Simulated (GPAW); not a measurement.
# Polarising 1T-CrO2 monolayer with a field along the normal

The dipole of the cell at several fields, atoms fixed. What does the strongest field give, and what length does the slope stand for?

**Method.** GPAW 26.7.0, plane waves (500 eV), PAW setups, PBE, 12×12 mesh, a dipole layer in the vacuum; geometry relaxed without an applied field with GPAW. The cell's area is 7.12 Å², and e/ε0 = 180.95 V Å.

Results, with one row withheld:

```tsv
field (V/Å)	dipole (e Å)
−0.2	−0.0245
−0.1	−0.0122
−0.05	−0.0061
0.05	0.0061
0.1	0.0122
0.2	0.0245
0.3	?
```

Q: What is the dipole at 0.3 V/Å?

A: A line through the 6 points has the slope α = 0.122 e Å per V/Å and the intercept p₀ = 0.0000 e Å (r.m.s. residual 2.8e−05). At 0.3 V/Å it gives p = 0.0000 + 0.122 × 0.3 = 0.0367 e Å; the run gives 0.0367 e Å, so the response stays linear to 0.1 % of the induced part. Dividing by ε0 and the area: α/(ε0 A) = 0.122 × 180.95 / 7.12 = 3.11 Å, against 1.97 Å between the outer nuclei.

Caveats: This is the electronic response alone; ions that move would add to it in polar layers. Spin-polarised runs started from parallel moments; another order may lie lower.

Measured cost of this study's runs, whether or not they are used above (GPAW, PBE, spin-polarised, CrO2, 3 atoms, k-mesh 12×12), all on 1 thread of AMD EPYC 9B45 (Zen 5), shared host:

| run | cutoff | runs | wall time |
| --- | --- | --- | --- |
| relaxation | 600 eV | 1 | 1.9 min |
| whole script | 500 eV | 8 | 15 to 58 s each |

[Logs are printed without paths, hosts, clocks, repeated set-up lines and the standing remarks that a program may print on its own settings, such as how far it seeks lower states.]
